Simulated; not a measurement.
**Pd(111) + 1 layer Ru(0001) / 4.0 Å vacuum / Pd(111) under bias**

Wanted: I(V), the biased transmission and the potential profile of Pd(111) + 1 layer Ru(0001) / 4.0 Å vacuum / Pd(111).

Program: an electronic-structure code. Level of theory: plane-wave DFT, PBE, PAW files; density and current solved under bias between two reservoirs (Landauer), atoms on ideal sites; PAW set soft_1, in the first sound run; inputs show where later runs differ. Results are calculated unless marked as measured.

**1. The starting structure**

The cell holds 23 atoms: 22 Pd and 1 Ru. Its edges and angles: a = 2.751 Å, b = 2.751 Å, c = 65.074 Å, α = 90.0°, β = 90.0°, γ = 120.0°. It derives from Pd and Ru. Regions: left lead, 12 atoms (11 Pd and 1 Ru); right lead, 11 atoms (11 Pd). Vacuum lies along c.

**2. Under bias**

The density is solved on a 8×8 mesh with one point along the slab's normal, since vacuum closes the cell; the transmission takes a finer 18×18 mesh, because tunnelling weighs small parts of the zone. The current is taken at 300 K, and the energy step of 0.036 eV resolves that Fermi function; the density is filled with the wider smearing of 0.1 eV, which the coarser mesh needs. The outer part of each lead acts as a reservoir. Both signs of the bias are run because the two electrodes differ.

Contents of input.yaml:

```yaml
crystal:
  lattice:
    - [2.7505039575, 0.0, 0.0]
    - [-1.3752519787, 2.3820063004, 0.0]
    - [0.0, 0.0, 65.074390984]
  atoms:
    - { symbol: Pd, position: [0.0, 0.0, 0.1075691973] }
    - { symbol: Pd, position: [0.3333333333, 0.6666666667, 0.1420801169] }
    - { symbol: Pd, position: [0.6666666667, 0.3333333333, 0.1765910365] }
    - { symbol: Pd, position: [0.0, 0.0, 0.2111019561] }
    - { symbol: Pd, position: [0.3333333333, 0.6666666667, 0.2456128758] }
    - { symbol: Pd, position: [0.6666666667, 0.3333333333, 0.2801237954] }
    - { symbol: Pd, position: [0.0, 0.0, 0.314634715] }
    - { symbol: Pd, position: [0.3333333333, 0.6666666667, 0.3491456347] }
    - { symbol: Pd, position: [0.6666666667, 0.3333333333, 0.3836565543] }
    - { symbol: Pd, position: [0.0, 0.0, 0.4181674739] }
    - { symbol: Pd, position: [0.3333333333, 0.6666666667, 0.4526783935] }
    - { symbol: Ru, position: [0.6666666667, 0.3333333333, 0.4858534937] }
    - { symbol: Pd, position: [0.3333333333, 0.6666666667, 0.5473216065] }
    - { symbol: Pd, position: [0.6666666667, 0.3333333333, 0.5818325261] }
    - { symbol: Pd, position: [0.0, 0.0, 0.6163434457] }
    - { symbol: Pd, position: [0.3333333333, 0.6666666667, 0.6508543653] }
    - { symbol: Pd, position: [0.6666666667, 0.3333333333, 0.685365285] }
    - { symbol: Pd, position: [0.0, 0.0, 0.7198762046] }
    - { symbol: Pd, position: [0.3333333333, 0.6666666667, 0.7543871242] }
    - { symbol: Pd, position: [0.6666666667, 0.3333333333, 0.7888980439] }
    - { symbol: Pd, position: [0.0, 0.0, 0.8234089635] }
    - { symbol: Pd, position: [0.3333333333, 0.6666666667, 0.8579198831] }
    - { symbol: Pd, position: [0.6666666667, 0.3333333333, 0.8924308027] }
kpoints:
  mp_grid: { grid: [8, 8, 1] }
hamiltonian:
  xc: pbe
  pseudopotentials: { kind: paw, paw: { folder: soft_1 } }
scf:
  occupations: { method: fermi_dirac, width: 0.1 }
  max_iter: 80
output:
  current_voltage:
    leads: [[4, 5], [16, 17]]
    bias: [0.5, -0.5, 1.0, -1.0]
    kmesh: [18, 18]
    de: 0.036
    electrode_ends: [11, 12]
  write_potential: true
  write_density: true
  volumetric_format: npy
  elf: true
```

Command:

```
$ dft run input.yaml --threads 4 --pin off --max-ram 15360MiB --backend cpu --events-out ev --progress --plain --runs-dir out
```

Numbers of over 12 decimals in the logs are rounded to 6 here.

The log of the run:

```text
Engine: dft, aarch64-unknown-linux-gnu
Pseudopotentials: kind: paw
Pseudopotential: Pd, paw, valence charge 18, recommended cutoff 420 eV (normal), soft_1/Pd.paw
Pseudopotential: Ru, paw, valence charge 16, recommended cutoff 420 eV (normal), soft_1/Ru.paw
Functional definition: PBE
  parameter kappa = 0.804
  parameter beta = 0.066725
  exchange = pbe_x(kappa = kappa, mu = beta*pi^2/3)
  correlation = pbe_c(beta = beta)
Crystal: 23 atoms, lattice volume = 426.349 Å³
Basis set: ecut = 420 eV, 8359 PW (Γ)
Bands: 248, of which v1, the nominal top of the filled ones, is band 206 counted from 1 (205 counted from 0)
Symmetry: 6 space group operations
Space group: P3m1 (ITA 156), of the structure as read, at distance tolerance 7.5e-5 Å
k-points: 10 of 64 (time reversal used)
Non-local potential: Pd, projectors of the file, l = 0: 2, l = 1: 2, l = 2: 2, l = 3: 1
Non-local potential: Ru, projectors of the file, l = 0: 3, l = 1: 2, l = 2: 2, l = 3: 1
PAW form: soft (Blöchl's): semilocal exchange-correlation on the pseudo side does not see the compensation charge
PAW one-centre angular grid: Pd, 590 points (default); XC on 64 Gauss nodes
PAW one-centre angular grid: Ru, 590 points (default); XC on 64 Gauss nodes
Initial wavefunctions: pseudopotential atomic-orbital guess
Functional: x = pbe(κ = 0.804, μ = 0.219515), c = pbe(β = 0.066725)
SCF iter   1: F=—  HF=-159306.812716 eV  |F-HF|=—  |Δ(HF+E_count)|=         —  Δρ=1.60e-1  dr2=1.01e3  ethr=3.10e-3  ⟨swp⟩=5.7  Hψ=8802  notcnv=0  defer=96
preconditioner: auto → LDOS  [metal: Δε(μ)=0.008 eV  Ē_g=7.584 eV  σ=0.100 eV  W_gap=0.02  n_scr=134 (ndim 8)  ℏωp=27.2 eV  f_vac=0.192  D(μ)=46.58/eV (n_scr^D=542)  β→1.0]
SCF iter   2: F=—  HF=-159345.715682 eV  |F-HF|=—  |Δ(HF+E_count)|=    3.89e1  Δρ=2.44e-1  dr2=4.53e3  ethr=3.10e-3  ⟨swp⟩=3.8  Hψ=6567  notcnv=0  defer=180  recentre
SCF iter   3: F=—  HF=-159300.651518 eV  |F-HF|=—  |Δ(HF+E_count)|=    4.51e1  Δρ=1.01e-1  dr2=1.07e3  ethr=3.10e-3  ⟨swp⟩=3.2  Hψ=6324  notcnv=0  defer=271
SCF iter   4: F=—  HF=-159281.063830 eV  |F-HF|=—  |Δ(HF+E_count)|=    1.96e1  Δρ=3.39e-2  dr2=9.18e1  ethr=3.10e-3  ⟨swp⟩=2.8  Hψ=4287  notcnv=0  defer=185
SCF iter   5: F=—  HF=-159284.792331 eV  |F-HF|=—  |Δ(HF+E_count)|=    3.73e0  Δρ=7.91e-2  dr2=1.31e3  ethr=3.10e-3  ⟨swp⟩=2.0  Hψ=3816  notcnv=0  defer=193  recentre
SCF iter   6: F=—  HF=-159281.445891 eV  |F-HF|=—  |Δ(HF+E_count)|=    3.35e0  Δρ=4.35e-2  dr2=2.63e2  ethr=3.10e-3  ⟨swp⟩=2.0  Hψ=2949  notcnv=0  defer=196
SCF iter   7: F=—  HF=-159280.081385 eV  |F-HF|=—  |Δ(HF+E_count)|=    1.36e0  Δρ=7.37e-3  dr2=3.35e0  ethr=3.10e-3  ⟨swp⟩=2.5  Hψ=3740  notcnv=0  defer=193
SCF iter   8: F=—  HF=-159280.079349 eV  |F-HF|=—  |Δ(HF+E_count)|=   2.04e-3  Δρ=4.47e-3  dr2=3.39e0  ethr=8.14e-4  ⟨swp⟩=1.8  Hψ=2462  notcnv=0  defer=195
SCF iter   9: F=—  HF=-159280.073703 eV  |F-HF|=—  |Δ(HF+E_count)|=   5.65e-3  Δρ=2.43e-3  dr2=3.46e-1  ethr=8.14e-4  ⟨swp⟩=1.1  Hψ=2348  notcnv=0  defer=195
SCF iter  10: F=—  HF=-159280.067783 eV  |F-HF|=—  |Δ(HF+E_count)|=   5.92e-3  Δρ=2.24e-3  dr2=4.26e-1  ethr=8.40e-5  ⟨swp⟩=1.8  Hψ=2737  notcnv=0  defer=195
SCF iter  11: F=—  HF=-159280.066392 eV  |F-HF|=—  |Δ(HF+E_count)|=   1.39e-3  Δρ=1.24e-3  dr2=1.77e-1  ethr=8.40e-5  ⟨swp⟩=1.3  Hψ=2301  notcnv=0  defer=195
SCF iter  12: F=—  HF=-159280.065734 eV  |F-HF|=—  |Δ(HF+E_count)|=   6.59e-4  Δρ=2.52e-4  dr2=1.16e-2  ethr=4.29e-5  ⟨swp⟩=1.7  Hψ=2563  notcnv=0  defer=195
SCF iter  13: F=—  HF=-159280.065727 eV  |F-HF|=—  |Δ(HF+E_count)|=   6.41e-6  Δρ=7.80e-5  dr2=1.15e-3  ethr=2.82e-6  ⟨swp⟩=2.1  Hψ=3268  notcnv=0  defer=195
SCF iter  14: F=—  HF=-159280.065724 eV  |F-HF|=—  |Δ(HF+E_count)|=   2.73e-6  Δρ=6.34e-5  dr2=6.89e-4  ethr=2.78e-7  ⟨swp⟩=1.9  Hψ=2689  notcnv=0  defer=195
SCF iter  15: F=—  HF=-159280.065716 eV  |F-HF|=—  |Δ(HF+E_count)|=   8.68e-6  Δρ=3.55e-5  dr2=1.57e-4  ethr=1.67e-7  ⟨swp⟩=1.0  Hψ=2284  notcnv=0  defer=195
SCF iter  16: F=—  HF=-159280.065705 eV  |F-HF|=—  |Δ(HF+E_count)|=   1.10e-5  Δρ=8.10e-6  dr2=7.02e-6  ethr=3.82e-8  ⟨swp⟩=1.5  Hψ=2768  notcnv=0  defer=195
SCF iter  17: F=—  HF=-159280.065985 eV  |F-HF|=—  |Δ(HF+E_count)|=   2.80e-4  Δρ=4.57e-6  dr2=2.72e-7  ethr=1.70e-9  ⟨swp⟩=1.7  Hψ=2869  notcnv=0  defer=195
SCF iter  18: F=-159280.065985 eV  HF=-159280.065985 eV  |F-HF|=1.20e-8  |Δ(HF+E_count)|=   2.14e-8  Δρ=1.67e-6  dr2=1.38e-8  ethr=2.43e-11  ⟨swp⟩=12.6  Hψ=10160  notcnv=0
SCF 1 converged in 18 iterations: F = -159280.065985 eV  dr2 = 1.38e-8
  greatest PAW one-centre occupation: 1.000 electrons in one spin orbital (limit 2), on the Ru atom at site 11 (counted from 0), in its partial waves of l = 0
bias +0 V, iteration  1: dr2 1.93e-1 eV, mean Fermi level 14.6712 eV
bias +0 V, iteration  2: dr2 4.25e-3 eV, mean Fermi level 14.6684 eV
bias +0 V, iteration  3: dr2 2.70e-3 eV, mean Fermi level 14.6738 eV
bias +0 V, iteration  4: dr2 3.01e-4 eV, mean Fermi level 14.6716 eV
bias +0 V, iteration  5: dr2 3.34e-5 eV, mean Fermi level 14.6719 eV
bias +0 V, iteration  6: dr2 6.94e-6 eV, mean Fermi level 14.6721 eV
bias +0 V, iteration  7: dr2 1.31e-6 eV, mean Fermi level 14.6721 eV
bias +0 V, iteration  8: dr2 1.91e-7 eV, mean Fermi level 14.6720 eV
bias +0 V, iteration  9: dr2 1.76e-8 eV, mean Fermi level 14.6720 eV
bias +0.5 V, iteration  1: dr2 2.30e3 eV, mean Fermi level 14.7047 eV
bias +0.5 V, iteration  2: dr2 4.14e2 eV, mean Fermi level 14.6636 eV
bias +0.5 V, iteration  3: dr2 3.03e1 eV, mean Fermi level 14.6672 eV
bias +0.5 V, iteration  4: dr2 6.34e-1 eV, mean Fermi level 14.6652 eV
bias +0.5 V, iteration  5: dr2 6.41e-3 eV, mean Fermi level 14.6639 eV
bias +0.5 V, iteration  6: dr2 9.31e-3 eV, mean Fermi level 14.6643 eV
bias +0.5 V, iteration  7: dr2 4.05e-3 eV, mean Fermi level 14.6646 eV
bias +0.5 V, iteration  8: dr2 7.31e-4 eV, mean Fermi level 14.6645 eV
bias +0.5 V, iteration  9: dr2 1.48e-5 eV, mean Fermi level 14.6645 eV
bias +0.5 V, iteration 10: dr2 3.59e-5 eV, mean Fermi level 14.6644 eV
bias +0.5 V, iteration 11: dr2 2.75e-6 eV, mean Fermi level 14.6644 eV
bias +0.5 V, iteration 12: dr2 5.14e-7 eV, mean Fermi level 14.6644 eV
bias +0.5 V, iteration 13: dr2 7.48e-8 eV, mean Fermi level 14.6644 eV
bias -0.5 V, iteration  1: dr2 9.98e-1 eV, mean Fermi level 14.6798 eV
bias -0.5 V, iteration  2: dr2 1.02e-1 eV, mean Fermi level 14.6793 eV
bias -0.5 V, iteration  3: dr2 7.36e-3 eV, mean Fermi level 14.6784 eV
bias -0.5 V, iteration  4: dr2 1.24e-3 eV, mean Fermi level 14.6787 eV
bias -0.5 V, iteration  5: dr2 6.89e-4 eV, mean Fermi level 14.6802 eV
bias -0.5 V, iteration  6: dr2 5.62e-5 eV, mean Fermi level 14.6794 eV
bias -0.5 V, iteration  7: dr2 6.29e-5 eV, mean Fermi level 14.6792 eV
bias -0.5 V, iteration  8: dr2 3.47e-6 eV, mean Fermi level 14.6792 eV
bias -0.5 V, iteration  9: dr2 7.60e-7 eV, mean Fermi level 14.6792 eV
bias -0.5 V, iteration 10: dr2 2.86e-7 eV, mean Fermi level 14.6792 eV
bias -0.5 V, iteration 11: dr2 3.04e-8 eV, mean Fermi level 14.6792 eV
bias +1 V, iteration  1: dr2 3.39e0 eV, mean Fermi level 14.6661 eV
bias +1 V, iteration  2: dr2 5.25e1 eV, mean Fermi level 14.6490 eV
bias +1 V, iteration  3: dr2 1.46e0 eV, mean Fermi level 14.6599 eV
bias +1 V, iteration  4: dr2 4.50e-1 eV, mean Fermi level 14.6594 eV
bias +1 V, iteration  5: dr2 8.04e-2 eV, mean Fermi level 14.6602 eV
bias +1 V, iteration  6: dr2 1.68e-2 eV, mean Fermi level 14.6604 eV
bias +1 V, iteration  7: dr2 6.78e-3 eV, mean Fermi level 14.6609 eV
[...]
bias -1 V, iteration 11: dr2 4.74e-4 eV, mean Fermi level 14.6838 eV
bias -1 V, iteration 12: dr2 4.56e-4 eV, mean Fermi level 14.6837 eV
bias -1 V, iteration 13: dr2 3.25e-5 eV, mean Fermi level 14.6837 eV
bias -1 V, iteration 14: dr2 1.44e-5 eV, mean Fermi level 14.6837 eV
bias -1 V, iteration 15: dr2 7.94e-6 eV, mean Fermi level 14.6837 eV
bias -1 V, iteration 16: dr2 7.34e-6 eV, mean Fermi level 14.6837 eV
bias -1 V, iteration 17: dr2 1.92e-6 eV, mean Fermi level 14.6837 eV
bias -1 V, iteration 18: dr2 1.79e-6 eV, mean Fermi level 14.6837 eV
bias -1 V, iteration 19: dr2 2.25e-7 eV, mean Fermi level 14.6837 eV
bias -1 V, iteration 20: dr2 1.15e-7 eV, mean Fermi level 14.6837 eV
bias -1 V, iteration 21: dr2 2.22e-7 eV, mean Fermi level 14.6837 eV
bias -1 V, iteration 22: dr2 3.22e-8 eV, mean Fermi level 14.6837 eV
transmission: 137 of 1369 steps passed
transmission: 274 of 1369 steps passed
[...]
transmission: 1369 of 1369 steps passed
WARN: The output density's exchange-correlation potential varies sharply where the density is thin. Do not read a vacuum level from v_tot or v_xc, or from such a field of the output density. On a cell that repeats whose density bears no net charge and no dipole along the vacuum's axis use v_es (v_loc + v_h of the components); under efield.dipole_correction with no amplitude use v_es + v_field, which holds any externa [...]
SCF converged after 18 iterations
Free energy (F): -159280.065985 eV
Harris-Foulkes:  -159280.065985 eV  (|F-HF|=1.20e-8)
Internal energy: -159278.648166 eV  (E = F + TS)
E sigma→0 (E₀):  -159279.357075 eV
Entropy (-TS):   -1.417819 eV (-61.644 meV/atom)
Fermi energy:    14.667651 eV
--- Per-component energies (eV) ---
  E_band       = -5231.399763
  E_kinetic    = 10329.927955
  E_local      = -764088.928322  (includes V_loc(G=0)·N_el)
  E_nonlocal   = 8570.941776
  E_hartree    = 376848.163255
  E_xc         = -3215.948295
  E_vxc        = -4066.904123  (∫ρ·V_xc dr)
  E_paw        = -87341.133925  (= ΣΔE_a)
  E_vpaw       = -9672.767821  (= ΣTr[D̂ρ^β])
  E_aug_tail   = 0.005964  (compensation charges beyond the density's cutoff)
  E_ewald      = 299618.323427
  E_smearing   = -1.417819  (= −TS)
  E_closure    = -0.000000  (closes the sum)
  Σ components = -159280.065985   (vs F -159280.065985, Δ=0.00e0)
--- Band table (eV; the first three rows and the last of 10) ---
  k-point 0: bands = [... 202 lower, 13.7906, 13.7906, 13.8823, 13.9220, 13.9220, 14.0354, 14.0354, 14.1631, ... 38 higher]
  k-point 1: bands = [... 202 lower, 13.6434, 13.7085, 13.7358, 13.8105, 13.8463, 13.9031, 13.9440, 14.0644, ... 38 higher]
  k-point 2: bands = [... 202 lower, 13.8722, 13.9106, 13.9421, 13.9960, 14.0866, 14.1607, 14.2045, 14.3253, ... 38 higher]
  k-point 9: bands = [... 202 lower, 14.6059, 14.6072, 14.6200, 14.6255, 14.9799, 19.4802, 19.4878, 19.5200, ... 38 higher]
--- Current–voltage curve ---
  leads      : [4, 5] from 7.00 to 29.46 and [16, 17] from 35.62 to 58.07 Å, reservoirs outside 21.29 and 43.78
  electrodes : end at 31.62 and 35.62 Å
  density    : 286 bands, filled at a thermal energy of 1.000e-1 eV; current at 300 K
  bias (V)   current (A)   every other point   every other energy   edges, levels   drop (V)   electrons moved   misfit (meV)   iterations
        +0      0.0000e0            0.0000e0             0.0000e0        0.0000e0     +0.000            0.00e0           30.5   9
      +0.5     9.2482e-6           9.2691e-6            9.2609e-6       1.4031e-8     +0.456           6.89e-3           29.1   13
      -0.5    -8.5728e-6          -9.0567e-6           -8.5752e-6       2.4932e-8     -0.448          -7.09e-3           33.3   11
        +1     1.9673e-5           1.9489e-5            1.9698e-5       2.2967e-8     +0.909           1.15e-2           27.2   21
        -1    -1.6383e-5          -1.6514e-5           -1.6358e-5       1.2538e-7     -0.898          -1.24e-2           37.2   22
  At 0 V the conductance is 1.7971e-5 S, 2.7429e14 S/m².
```

Wall time 19 min (4 threads of Arm Neoverse V1, shared host); peak memory 3.3 GiB; 67 min of CPU time.

Numbers from this step:

```yaml
free_energy: -159280.0660 eV
energy_at_zero_smearing: -159279.3571 eV
fermi_energy: 14.67 eV
conductance_at_0_v: 2.74e14 S/m²
conductance_at_0_v_per_cell: 0.2319 G₀
current_at_0p5_v: 9.25e-6 A
voltage_drop_at_0p5_v: 0.4559 V
current_at_minus_0p5_v: -8.57e-6 A
voltage_drop_at_minus_0p5_v: -0.4482 V
current_at_1_v: 1.97e-5 A
voltage_drop_at_1_v: 0.9094 V
current_at_minus_1_v: -1.64e-5 A
voltage_drop_at_minus_1_v: -0.8984 V
cell_area: 6.552 Å²
i_v_at_the_lowest_positive_bias_per_cell: 0.2387 G₀
```

Cell area 6.552 Å². The current through one cell, I by bias:

| bias (V) | current through one cell, I (μA) |
| --- | --- |
| -1.000 | -16.4 |
| -0.500 | -8.57 |
| 0.000 | 0 |
| 0.500 | 9.25 |
| 1.000 | 19.7 |

Curves for up to five of the biases; the window between the two Fermi levels is ±V/2. Table of transmission per spin, zone mean by energy, zero at the mean Fermi level; read off at these points:

| energy (eV) | 0 V | 0.5 V | -0.5 V | 1 V | -1 V |
| --- | --- | --- | --- | --- | --- |
| -0.792 | - | - | - | 0.306 | 0.340 |
| -0.720 | - | - | - | 0.279 | 0.326 |
| -0.648 | - | - | - | 0.288 | 0.268 |
| -0.540 | - | 0.352 | 0.384 | 0.314 | 0.353 |
| -0.468 | - | 0.396 | 0.341 | 0.282 | 0.263 |
| -0.396 | - | 0.344 | 0.358 | 0.272 | 0.255 |
| -0.324 | - | 0.339 | 0.303 | 0.288 | 0.267 |
| -0.252 | 0.335 | 0.304 | 0.282 | 0.288 | 0.243 |
| -0.144 | 0.310 | 0.257 | 0.283 | 0.257 | 0.172 |
| -0.072 | 0.262 | 0.244 | 0.311 | 0.244 | 0.196 |
| 0.000 | 0.229 | 0.233 | 0.224 | 0.250 | 0.184 |
| 0.072 | 0.237 | 0.225 | 0.177 | 0.261 | 0.167 |
| 0.144 | 0.200 | 0.203 | 0.157 | 0.260 | 0.187 |
| 0.252 | 0.157 | 0.201 | 0.132 | 0.270 | 0.211 |
| 0.324 | - | 0.190 | 0.157 | 0.214 | 0.184 |
| 0.396 | - | 0.172 | 0.181 | 0.205 | 0.196 |
| 0.468 | - | 0.161 | 0.156 | 0.215 | 0.193 |
| 0.540 | - | 0.149 | 0.168 | 0.188 | 0.188 |
| 0.648 | - | - | - | 0.160 | 0.193 |
| 0.720 | - | - | - | 0.168 | 0.196 |
| 0.792 | - | - | - | 0.153 | 0.198 |

The open channels of the leads at 0 V, zone mean by energy, zero at the Fermi level:

| energy (eV) | channels left | channels right |
| --- | --- | --- |
| -0.288 | 1.98 | 1.98 |
| -0.252 | 2.04 | 2.13 |
| -0.216 | 2.02 | 2.02 |
| -0.180 | 2.06 | 1.94 |
| -0.144 | 1.89 | 1.83 |
| -0.108 | 1.87 | 1.81 |
| -0.072 | 1.66 | 1.59 |
| -0.036 | 1.52 | 1.43 |
| 0.000 | 1.34 | 1.30 |
| 0.036 | 1.06 | 1.02 |
| 0.072 | 1.00 | 1.04 |
| 0.108 | 0.910 | 0.910 |
| 0.144 | 0.910 | 0.910 |
| 0.180 | 0.929 | 0.781 |
| 0.216 | 0.651 | 0.651 |
| 0.252 | 0.651 | 0.568 |
| 0.288 | 0.485 | 0.485 |

Table of Hartree potential energy less that at 0 V, planar mean by z:

| z (Å) | 0.5 V (eV) | -0.5 V (eV) | 1 V (eV) | -1 V (eV) |
| --- | --- | --- | --- | --- |
| 0.0 | -0.00977 | 0.00597 | -0.0114 | 0.0121 |
| 2.5 | 0.105 | -0.108 | 0.217 | -0.215 |
| 5.0 | 0.215 | -0.215 | 0.436 | -0.433 |
| 7.5 | 0.242 | -0.242 | 0.487 | -0.487 |
| 10.0 | 0.240 | -0.240 | 0.485 | -0.483 |
| 12.5 | 0.235 | -0.235 | 0.474 | -0.472 |
| 15.0 | 0.228 | -0.228 | 0.460 | -0.459 |
| 17.5 | 0.224 | -0.224 | 0.450 | -0.453 |
| 20.0 | 0.223 | -0.222 | 0.447 | -0.450 |
| 22.5 | 0.227 | -0.222 | 0.450 | -0.452 |
| 25.0 | 0.234 | -0.224 | 0.460 | -0.457 |
| 27.5 | 0.207 | -0.206 | 0.397 | -0.424 |
| 30.0 | 0.206 | -0.185 | 0.402 | -0.322 |
| 32.5 | 0.170 | -0.169 | 0.294 | -0.297 |
| 35.0 | -0.208 | 0.197 | -0.416 | 0.369 |
| 37.5 | -0.236 | 0.232 | -0.472 | 0.458 |
| 40.0 | -0.240 | 0.236 | -0.485 | 0.481 |
| 42.5 | -0.240 | 0.239 | -0.485 | 0.479 |
| 45.0 | -0.238 | 0.235 | -0.477 | 0.467 |
| 47.5 | -0.239 | 0.235 | -0.476 | 0.464 |
| 50.0 | -0.243 | 0.242 | -0.480 | 0.478 |
| 52.5 | -0.249 | 0.249 | -0.492 | 0.494 |
| 55.0 | -0.255 | 0.255 | -0.505 | 0.508 |
| 57.5 | -0.257 | 0.256 | -0.510 | 0.510 |
| 60.0 | -0.234 | 0.233 | -0.462 | 0.465 |
| 62.5 | -0.127 | 0.123 | -0.246 | 0.247 |

ELF in the ca plane at fractional y = 0.333, with atoms of Pd and Ru within 0.2 Å of it. It is the smooth field of the valence electrons, not physical close to the nuclei.

Ten even steps from '0' (0.06) to '9' (0.60), each cell a mean:
```
23222466642223222223233479741100012332224666
22223654552222221122233799972000012222236545
22223643552222211122333798982000012222236434
22223654652222221222233699962000012222225646
33322466532233322234333367631100012333223666
55422233322355432245533334433100013554222333
56522222222356532246633334443200013565322222
55422234322245432245433334432100013554222343
```
Columns run along c (16.0 Å, from fractional 0.35 to 0.59 of the cell), rows up along a (2.8 Å). Atoms in or near the plane, at fractional coordinates: Pd at (0.38, 0.67), Ru at (0.49, 0.67), Pd at (0.58, 0.67).

Electrostatic potential energy in the ca plane at fractional y = 0.333, with atoms of Pd and Ru within 0.2 Å of it. With pseudopotentials it is smooth inside the atoms' cores, unlike the true potential.

Ten even steps from '0' (-58 eV) to '9' (19 eV), each cell a mean:
```
88999744589988899998899732479999999989997545
99998520269999999999998400058999999999985202
99998410158999999999998300048999999999985101
99998521369999999999998500058999999999986212
88899865689988899988899853589999999888998656
76799988899876789876789988899999998767999888
66799999999866789875689999999999998667999999
77899988899976789976789987899999998778999888
```
Columns run along c (16.0 Å, from fractional 0.35 to 0.59 of the cell; values clipped at the 3rd and 97th percentile), rows up along a (2.8 Å). Atoms in or near the plane, at fractional coordinates: Pd at (0.38, 0.67), Ru at (0.49, 0.67), Pd at (0.58, 0.67).

Valence density in the ca plane at fractional y = 0.333, with atoms of Pd and Ru within 0.2 Å of it. It is the smooth field of the valence electrons, not physical close to the nuclei.

Ten steps, logarithmic in the rise over the least value, from '0' (0 e/Å³) to '9' (15 e/Å³), each cell a mean:
```
22222467632223211123222467631000001222224676
12113689852112111112223588852000001121126898
11113699862111111111123689862000001111136999
22212589852122111112222578752000001222125898
33222356532233221233322356531000012333223565
45421233221245422245432233210000012454212232
55421122211345432245432222210000013454211222
44321233321244422234422233321000012443212333
```
Columns run along c (16.0 Å, from fractional 0.35 to 0.59 of the cell), rows up along a (2.8 Å). Atoms in or near the plane, at fractional coordinates: Pd at (0.38, 0.67), Ru at (0.49, 0.67), Pd at (0.58, 0.67).

The biased cycles converged, and the potential of a lead differs from one period to the next by at most 37 meV, within some hundredths of an eV as wanted.

By hand: at 1 V the transmission averages 0.254 per spin between −V/2 and V/2, so I ≈ G0 T V = 7.748×10⁻⁵ S × 0.254 × 1 V = 2.0e-5 A, against 2.0e-5 A from the program's sum.

[end of part 1 of 2]

[Logs are printed without paths, hosts, clocks, repeated set-up lines and the standing remarks that a program may print on its own settings, such as how far it seeks lower states.]

[Hosts, paths, dates, database ids (printed as entryN), source tags and the programs' standing remarks are cut or masked in the printed files.]
